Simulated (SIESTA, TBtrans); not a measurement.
**Transport through 9 atomic layers of GaSb(001), Sb-terminated, between Mo(100) leads (relaxed at zero bias, lead layers held)**

Which level of theory is enough for the transmission of 9 atomic layers of GaSb(001), Sb-terminated, between Mo(100) leads (relaxed at zero bias, lead layers held)? The current runs along the third cell vector; the first and last atoms are layers of the leads.

Main program and level: SIESTA 5.4.2 and TBtrans 5.4.2; PBE, numerical atomic orbitals (DZP), PseudoDojo norm-conserving files converted to PSML; other levels are named step by step, in the first sound run; inputs show where later runs differ.

## (1) Set-up

The cell holds 35 atoms: 26 Mo, 5 Sb and 4 Ga. Its edges and angles: a = 4.469 Å, b = 4.469 Å, c = 35.254 Å, α = 90.0°, β = 90.0°, γ = 90.0°. Regions: left electrode layer, 8 atoms (8 Mo); scattering region, 19 atoms (10 Mo, 5 Sb and 4 Ga); right electrode layer, 8 atoms (8 Mo). The structure's axis is c.

## (2) Relaxing the channel

Contact distances set the coupling to the leads, so they are relaxed before any transport step; the lead layers are held so that they stay copies of the electrode cell.

RELAX.fdf reads:

```
SystemLabel RELAX
NumberOfAtoms 35
NumberOfSpecies 3
%block ChemicalSpeciesLabel
  1 42 Mo
  2 51 Sb
  3 31 Ga
%endblock ChemicalSpeciesLabel
LatticeConstant 1.0 Ang
%block LatticeVectors
  4.468915 0.000000 0.000000
  0.000000 4.468915 0.000000
  0.000000 0.000000 35.253510
%endblock LatticeVectors
AtomicCoordinatesFormat Ang
%block AtomicCoordinatesAndAtomicSpecies
  0.000000 0.000000 0.790000 1
  2.234457 2.234457 0.790000 1
  2.234457 0.000000 2.370000 1
  0.000000 2.234457 2.370000 1
  0.000000 0.000000 3.950000 1
  2.234457 2.234457 3.950000 1
  2.234457 0.000000 5.530000 1
  0.000000 2.234457 5.530000 1
  0.000000 0.000000 7.110000 1
  2.234457 2.234457 7.110000 1
  2.234457 0.000000 8.690000 1
  0.000000 2.234457 8.690000 1
  0.000000 0.000000 10.706755 2
  2.234457 0.000000 12.239255 3
  2.234457 2.234457 13.771755 2
  0.000000 2.234457 15.304255 3
  0.000000 0.000000 16.836755 2
  2.234457 0.000000 18.369255 3
  2.234457 2.234457 19.901755 2
  0.000000 2.234457 21.434255 3
  0.000000 0.000000 22.966755 2
  2.234457 0.000000 24.983510 1
  0.000000 2.234457 24.983510 1
  0.000000 0.000000 26.563510 1
  2.234457 2.234457 26.563510 1
  2.234457 0.000000 28.143510 1
  0.000000 2.234457 28.143510 1
  0.000000 0.000000 29.723510 1
  2.234457 2.234457 29.723510 1
  2.234457 0.000000 31.303510 1
  0.000000 2.234457 31.303510 1
  0.000000 0.000000 32.883510 1
  2.234457 2.234457 32.883510 1
  2.234457 0.000000 34.463510 1
  0.000000 2.234457 34.463510 1
%endblock AtomicCoordinatesAndAtomicSpecies
XC.Functional GGA
XC.Authors PBE
PAO.BasisSize DZP
PAO.EnergyShift 0.01 Ry
PAO.SplitNorm 0.15
Mesh.Cutoff 200 Ry
ElectronicTemperature 1200 K
Spin non-polarized
MaxSCFIterations 100
SCF.MustConverge false
SCF.DM.Tolerance 0.001
SCF.H.Tolerance 0.01 eV
SCF.Mixer.Method Pulay
SCF.Mixer.Weight 0.1
SCF.Mixer.History 8
WriteMullikenPop 1
%block kgrid.MonkhorstPack
  3 0 0 0.0
  0 3 0 0.0
  0 0 1 0.0
%endblock kgrid.MonkhorstPack
MD.TypeOfRun Broyden
MD.Steps 14
MD.MaxForceTol 0.1 eV/Ang
MD.MaxDispl 0.15 Ang
Geometry.Must.Converge false
WriteForces true
WriteMDXmol true
%block Geometry.Constraints
  atom [1 -- 8]
  atom [28 -- 35]
%endblock Geometry.Constraints
```

Launch:

```bash
$ OMP_NUM_THREADS=1 mpirun -n 4 siesta RELAX.fdf > relax.out
```

The program printed:

```text
[set-up: chosen lines alone; mixer, timer, moment and ruler lines and repeats of a warning are left out throughout]
                           *  WELCOME TO SIESTA  *
reinit: Reading from file RELAX.fdf
reinit: System Label: RELAX
Semicore shell(s) with  8 electrons included in the valence for Mo
Semicore shell(s) with 10 electrons included in the valence for Sb
Semicore shell(s) with 10 electrons included in the valence for Ga
%block PAO.Basis                 # Define Basis set
# WARNING: This information might be incomplete!
Mo                    5                    # Species label, number of l-shells
 n=4   0   1                         # n, l, Nzeta
   2.931
   1.000
 n=5   0   2                         # n, l, Nzeta
   7.780      5.825
   1.000      1.000
 n=4   1   1                         # n, l, Nzeta
   3.346
   1.000
 n=5   1   1                         # n, l, Nzeta
   7.780
   1.000
 n=4   2   2                         # n, l, Nzeta
   5.681      3.889
   1.000      1.000
Sb                    4                    # Species label, number of l-shells
 n=5   0   2                         # n, l, Nzeta
   5.307      3.824
   1.000      1.000
 n=5   1   2                         # n, l, Nzeta
   6.817      4.987
   1.000      1.000
 n=4   2   1                         # n, l, Nzeta
   3.101
   1.000
 n=5   2   1                         # n, l, Nzeta
   6.817
   1.000
Ga                    4                    # Species label, number of l-shells
 n=4   0   2                         # n, l, Nzeta
   5.761      4.135
   1.000      1.000
 n=4   1   2                         # n, l, Nzeta
   7.969      5.866
   1.000      1.000
 n=3   2   1                         # n, l, Nzeta
   3.094
   1.000
 n=4   2   1                         # n, l, Nzeta
   7.969
   1.000
%endblock PAO.Basis
siesta: System type = bulk
initatomlists: Number of atoms, orbitals, and projectors:     35   656   630
redata: Spin configuration                          = none
redata: Mesh Cutoff                                 =   200.0000 Ry
redata: Max. number of SCF Iter                     =      100
Total number of electrons:   491.000000
siesta: k-grid: Number of k-points = 5
  [ 1 -- 8 ]
  [ 28 -- 35 ]
                        Begin Broyden opt. move =      0
Attempting to read DM from file... Failed...
InitMesh: MESH = 40 x 40 x 300 = 480000
InitMesh: Mesh cutoff (required, used) =   200.000   200.143 Ry
[...]
iscf     Eharris(eV)        E_KS(eV)     FreeEng(eV)     dDmax    Ef(eV) dHmax(eV)
   scf:    1   -69698.265278   -70187.075136   -70187.810372  0.922339 -2.296792 70.548703
   scf:    2    24392.960205   -40019.330431   -40020.302344  2.590745 -5.025593**********
   scf:    3   -63301.969706   -69869.947919   -69870.689529  2.773820 -2.938364130.533601
   scf:    4   -70490.333001   -70339.157342   -70339.691231  0.331258 -2.776916 34.309510
   scf:    5   -70378.570963   -70362.880628   -70363.462552  0.091278 -2.842669 21.131778
   scf:    6   -70369.105832   -70374.577331   -70375.299813  0.187508 -3.071617 15.957430
   scf:    7   -70374.248572   -70376.703984   -70377.440948  0.037636 -3.096247 10.430068
   scf:    8   -70384.592613   -70382.335960   -70383.199154  0.156066 -3.471667 11.653146
   scf:    9   -70386.209992   -70385.494418   -70386.346551  0.047170 -3.516199  2.694985
   scf:   10   -70385.227024   -70385.473642   -70386.336942  0.017602 -3.521063  2.785013
   scf:   11   -70385.705389   -70385.644241   -70386.505685  0.006808 -3.524878  1.182283
   scf:   12   -70385.612689   -70385.677404   -70386.533111  0.006358 -3.527846  0.826747
[... 134 or more further cycles, with the geometry moves between them ...]
   scf:   16   -70386.448212   -70386.448223   -70387.287717  0.000301 -3.535336  0.014188
   scf:   17   -70386.448136   -70386.448184   -70387.287724  0.000178 -3.535311  0.008743
SCF Convergence by DM+H criterion
max |DM_out - DM_in|         :     0.0001778928
max |H_out - H_in|      (eV) :     0.0087432867
SCF cycle converged after 17 iterations
[...]
siesta: E_KS(eV) =           -70386.4482
[...]
Max    0.133618    constrained
[...]
Begin Broyden opt. move =      9
[...]
InitMesh: MESH = 40 x 40 x 300 = 480000
InitMesh: Mesh cutoff (required, used) =   200.000   200.143 Ry
[...]
iscf     Eharris(eV)        E_KS(eV)     FreeEng(eV)     dDmax    Ef(eV) dHmax(eV)
   scf:    1   -70385.587721   -70386.224438   -70387.067940  0.010293 -3.516265  2.334896
   scf:    2   -65233.431593   -68673.155057   -68674.113268  0.923493 -3.900365266.139488
   scf:    3   -70407.605497   -70384.209619   -70385.023727  0.915339 -3.552345  8.081695
   scf:    4   -70386.175518   -70386.233764   -70387.073651  0.019774 -3.558761  2.208063
   scf:    5   -70386.304716   -70386.425918   -70387.261707  0.010091 -3.535481  0.792386
   scf:    6   -70386.446925   -70386.450848   -70387.288888  0.004642 -3.535598  0.186554
   scf:    7   -70386.450892   -70386.452056   -70387.290593  0.001422 -3.535977  0.100082
   scf:    8   -70386.452045   -70386.452139   -70387.290776  0.000284 -3.536217  0.038552
   scf:    9   -70386.452421   -70386.452297   -70387.290835  0.000159 -3.536184  0.014319
   scf:   10   -70386.452333   -70386.452317   -70387.290845  0.000071 -3.536168  0.006168
SCF Convergence by DM+H criterion
max |DM_out - DM_in|         :     0.0000707103
max |H_out - H_in|      (eV) :     0.0061684536
SCF cycle converged after 10 iterations
[...]
siesta: E_KS(eV) =           -70386.4523
[...]
Max    0.089518    constrained
[...]
outcoor: Relaxed atomic coordinates (Ang):
[...]
siesta: Final energy (eV):
siesta:  Band Struct. =  -13077.675052
siesta:       Kinetic =   29723.490490
siesta:       Hartree =   92415.751799
siesta:         Edftu =       0.000000
siesta:       Eso     =       0.000000
siesta:    Ext. field =       0.000000
siesta:         Exch. =  -11792.793263
siesta:         Corr. =    -855.648358
siesta:     Bulk bias =       0.000000
siesta:   Exch.-corr. =  -12648.441621
siesta:  Ion-electron = -216730.587271
siesta:       Ion-ion =   36853.334286
siesta:       Ekinion =       0.000000
siesta: D3 dispersion =       0.000000
siesta:         Total =  -70386.452317
siesta:         Fermi =      -3.536168
[...]
WARNING: BASIS_ENTHALPY and BASIS_HARRIS_ENTHALPY files are deprecated. They will be removed in future releases.
[...]
Job completed
Job completed
```

The job ended after 11 min (4 MPI ranks of Arm Neoverse V1, shared host; peak memory 1.3 GiB).

Relaxation path:

```
step  energy less that of the first step (eV)
   1                                   0.0000
   2                                  -0.1704
   3                                  -0.5762
   4                                  -0.6378
   5                                  -0.6654
   6                                  -0.6737
   7                                  -0.7261
   8                                  -0.7293
   9                                  -0.7369
```

The atoms that moved most (Å):

```
atom     dx     dy      dz  length
Sb21  0.000  0.000   0.339   0.339
Sb13  0.000  0.000  -0.335   0.335
Mo22  0.000  0.000   0.109   0.109
Mo12  0.000  0.000  -0.094   0.094
Mo23  0.000  0.000   0.087   0.087
Mo11  0.000  0.000  -0.075   0.075
Ga20  0.000  0.000   0.037   0.037
Mo10  0.000  0.000   0.037   0.037
```

Final coordinates:

```xyz
35
Lattice="4.4689 0.0000 0.0000 0.0000 4.4689 0.0000 0.0000 0.0000 35.2535" Properties=species:S:1:pos:R:3 pbc="T T T"
Mo    0.0000    0.0000    0.7900
Mo    2.2345    2.2345    0.7900
Mo    2.2345    0.0000    2.3700
Mo    0.0000    2.2345    2.3700
Mo    0.0000    0.0000    3.9500
Mo    2.2345    2.2345    3.9500
Mo    2.2345    0.0000    5.5300
Mo    0.0000    2.2345    5.5300
Mo    0.0000    0.0000    7.1068
Mo    2.2345    2.2345    7.1469
Mo    2.2345    0.0000    8.6149
Mo    0.0000    2.2345    8.5965
Sb    0.0000    0.0000   10.3717
Ga    2.2345    0.0000   12.2033
Sb    2.2345    2.2345   13.7483
Ga    0.0000    2.2345   15.3127
Sb    0.0000    0.0000   16.8365
Ga    2.2345    0.0000   18.3608
Sb    2.2345    2.2345   19.9248
Ga    0.0000    2.2345   21.4714
Sb    0.0000    0.0000   23.3060
Mo    2.2345    0.0000   25.0924
Mo    0.0000    2.2345   25.0702
Mo    0.0000    0.0000   26.5722
Mo    2.2345    2.2345   26.5343
Mo    2.2345    0.0000   28.1743
Mo    0.0000    2.2345   28.1796
Mo    0.0000    0.0000   29.7235
Mo    2.2345    2.2345   29.7235
Mo    2.2345    0.0000   31.3035
Mo    0.0000    2.2345   31.3035
Mo    0.0000    0.0000   32.8835
Mo    2.2345    2.2345   32.8835
Mo    2.2345    0.0000   34.4635
Mo    0.0000    2.2345   34.4635
```

This step gave:

* free energy: -70387.2908 eV
* Fermi energy: -3.536 eV
* orbitals: 656
* largest force component on a free atom: 0.08952 eV/Å
* geometry steps: 10

The path lists 9 of the run's 10 geometries; the energy of the last one is missing from the table. From the first geometry to the last the energy changes by -0.741 eV.

## (3) One principal layer of the lead

This step: PBE, numerical atomic orbitals (DZP), PseudoDojo norm-conserving files converted to PSML; periodic bulk run (SIESTA 5.4.2).

System of this step: principal layer of the lead. The cell holds 8 atoms: 8 Mo. Cell: a = 4.469 Å, b = 4.469 Å, c = 6.320 Å, α = 90.0°, β = 90.0°, γ = 90.0°. The structure's axis is c.

The half-infinite leads enter through self-energies, which come from the Hamiltonian of one bulk principal layer. This run also gives the lead's Fermi level, to which the junction is matched.

ELEC.fdf reads:

```
SystemLabel ELEC
NumberOfAtoms 8
NumberOfSpecies 3
%block ChemicalSpeciesLabel
  1 42 Mo
  2 51 Sb
  3 31 Ga
%endblock ChemicalSpeciesLabel
LatticeConstant 1.0 Ang
%block LatticeVectors
  4.468915 0.000000 0.000000
  0.000000 4.468915 0.000000
  0.000000 0.000000 6.320000
%endblock LatticeVectors
AtomicCoordinatesFormat Ang
%block AtomicCoordinatesAndAtomicSpecies
  0.000000 0.000000 0.790000 1
  2.234457 2.234457 0.790000 1
  2.234457 0.000000 2.370000 1
  0.000000 2.234457 2.370000 1
  0.000000 0.000000 3.950000 1
  2.234457 2.234457 3.950000 1
  2.234457 0.000000 5.530000 1
  0.000000 2.234457 5.530000 1
%endblock AtomicCoordinatesAndAtomicSpecies
XC.Functional GGA
XC.Authors PBE
PAO.BasisSize DZP
PAO.EnergyShift 0.01 Ry
PAO.SplitNorm 0.15
Mesh.Cutoff 300 Ry
ElectronicTemperature 300 K
Spin non-polarized
MaxSCFIterations 200
SCF.MustConverge true
SCF.DM.Tolerance 0.0001
SCF.H.Tolerance 0.001 eV
SCF.Mixer.Method Pulay
SCF.Mixer.Weight 0.05
SCF.Mixer.History 10
WriteMullikenPop 1
%block kgrid.MonkhorstPack
  6 0 0 0.0
  0 6 0 0.0
  0 0 16 0.0
%endblock kgrid.MonkhorstPack
Diag.ParallelOverK true
TS.HS.Save true
TS.DE.Save true
```

Launch:

```bash
$ OMP_NUM_THREADS=1 mpirun -n 4 siesta ELEC.fdf > periodic.lead.out
```

The program printed:

```text
[set-up: chosen lines alone; mixer, timer, moment and ruler lines and repeats of a warning are left out throughout]
                           *  WELCOME TO SIESTA  *
reinit: Reading from file ELEC.fdf
reinit: System Label: ELEC
Semicore shell(s) with  8 electrons included in the valence for Mo
Semicore shell(s) with 10 electrons included in the valence for Sb
Semicore shell(s) with 10 electrons included in the valence for Ga
%block PAO.Basis                 # Define Basis set
# WARNING: This information might be incomplete!
Mo                    5                    # Species label, number of l-shells
 n=4   0   1                         # n, l, Nzeta
   2.931
   1.000
 n=5   0   2                         # n, l, Nzeta
   7.780      5.825
   1.000      1.000
 n=4   1   1                         # n, l, Nzeta
   3.346
   1.000
 n=5   1   1                         # n, l, Nzeta
   7.780
   1.000
 n=4   2   2                         # n, l, Nzeta
   5.681      3.889
   1.000      1.000
Sb                    4                    # Species label, number of l-shells
 n=5   0   2                         # n, l, Nzeta
   5.307      3.824
   1.000      1.000
 n=5   1   2                         # n, l, Nzeta
   6.817      4.987
   1.000      1.000
 n=4   2   1                         # n, l, Nzeta
   3.101
   1.000
 n=5   2   1                         # n, l, Nzeta
   6.817
   1.000
Ga                    4                    # Species label, number of l-shells
 n=4   0   2                         # n, l, Nzeta
   5.761      4.135
   1.000      1.000
 n=4   1   2                         # n, l, Nzeta
   7.969      5.866
   1.000      1.000
 n=3   2   1                         # n, l, Nzeta
   3.094
   1.000
 n=4   2   1                         # n, l, Nzeta
   7.969
   1.000
%endblock PAO.Basis
siesta: System type = bulk
initatomlists: Number of atoms, orbitals, and projectors:      8   152   144
redata: Spin configuration                          = none
redata: Mesh Cutoff                                 =   300.0000 Ry
redata: Max. number of SCF Iter                     =      200
Total number of electrons:   112.000000
siesta: k-grid: Number of k-points = 312
Attempting to read DM from file... Failed...
InitMesh: MESH = 48 x 48 x 72 = 165888
InitMesh: Mesh cutoff (required, used) =   300.000   318.846 Ry
[...]
iscf     Eharris(eV)        E_KS(eV)     FreeEng(eV)     dDmax    Ef(eV) dHmax(eV)
   scf:    1   -15228.026392   -15282.080019   -15282.086068  0.473146 -1.941998  6.671241
   scf:    2   -15285.446603   -15283.779786   -15283.787186  0.041579 -2.069887  6.099442
   scf:    3   -15297.134639   -15292.533700   -15292.544712  0.371680 -3.377809  0.167185
   scf:    4   -15292.480397   -15292.524088   -15292.534600  0.028680 -3.270029  0.376602
   scf:    5   -15292.563736   -15292.546920   -15292.557836  0.012454 -3.362046  0.092857
   scf:    6   -15292.549168   -15292.548451   -15292.559475  0.004490 -3.390117  0.005574
   scf:    7   -15292.548478   -15292.548469   -15292.559480  0.000588 -3.388213  0.004340
   scf:    8   -15292.548470   -15292.548470   -15292.559481  0.000041 -3.388457  0.003493
   scf:    9   -15292.548469   -15292.548469   -15292.559481  0.000014 -3.388521  0.003238
mix: Pulay -- inversion failed, > SVD [rank/size] 3 / 8
   scf:   10   -15292.548465   -15292.548468   -15292.559484  0.000174 -3.389556  0.000514
   scf:   11   -15292.548468   -15292.548468   -15292.559484  0.000011 -3.389479  0.000284
SCF Convergence by DM+H criterion
max |DM_out - DM_in|         :     0.0000109131
max |H_out - H_in|      (eV) :     0.0002837422
SCF cycle converged after 11 iterations
[...]
siesta: E_KS(eV) =           -15292.5485
[...]
Max    0.000007    constrained
[...]
siesta: Final energy (eV):
siesta:  Band Struct. =   -3197.837389
siesta:       Kinetic =    4821.119728
siesta:       Hartree =    1931.747087
siesta:         Edftu =       0.000000
siesta:       Eso     =       0.000000
siesta:    Ext. field =       0.000000
siesta:         Exch. =   -2067.482586
siesta:         Corr. =    -172.708916
siesta:     Bulk bias =       0.000000
siesta:   Exch.-corr. =   -2240.191502
siesta:  Ion-electron =   -9558.795292
siesta:       Ion-ion =  -10246.428489
siesta:       Ekinion =       0.000000
siesta: D3 dispersion =       0.000000
siesta:         Total =  -15292.548468
siesta:         Fermi =      -3.389479
[...]
WARNING: BASIS_ENTHALPY and BASIS_HARRIS_ENTHALPY files are deprecated. They will be removed in future releases.
[...]
Mulliken Atomic Populations:
Atom #   charge [q] valence [e]  Species
     1     0.000001   13.999999  Mo
     2    -0.000001   14.000001  Mo
     3     0.000000   14.000000  Mo
     4     0.000000   14.000000  Mo
     5     0.000001   13.999999  Mo
     6    -0.000001   14.000001  Mo
     7     0.000000   14.000000  Mo
     8     0.000000   14.000000  Mo
--------------------
 Total     0.000000
[...]
Job completed
Job completed
```

Wall time 34 s (4 MPI ranks); peak memory 0.98 GiB.

Numbers from this step:

```yaml
free_energy: -15292.5595 eV
fermi_energy: -3.389 eV
orbitals: 152
largest_coupling_past_the_next_principal_layer: 4.31e-7 eV
```

SIESTA lists orbital radii in bohr. The longest on the lead's atoms, 7.78 bohr, is 4.12 Å, so two such orbitals overlap up to 8.23 Å; the nearest atoms of layers two apart are 8.21 Å apart. The projectors of the pseudopotentials let the Hamiltonian reach a little farther than the overlap.

The open system couples each principal layer to its neighbours alone. The stored Hamiltonian's elements past the next layer are 4.3e-7 eV at most, small enough to leave out.

(Continued in part 2 of 3.)

[Logs are printed without paths, hosts, clocks, repeated set-up lines and the standing remarks that a program may print on its own settings, such as how far it seeks lower states.]

[Hosts, paths, dates, database ids (printed as entryN), source tags and the programs' standing remarks are cut or masked in the printed files.]

[The hand estimate by Mott's formula is printed only where it lies within 25 % of the full integral.]
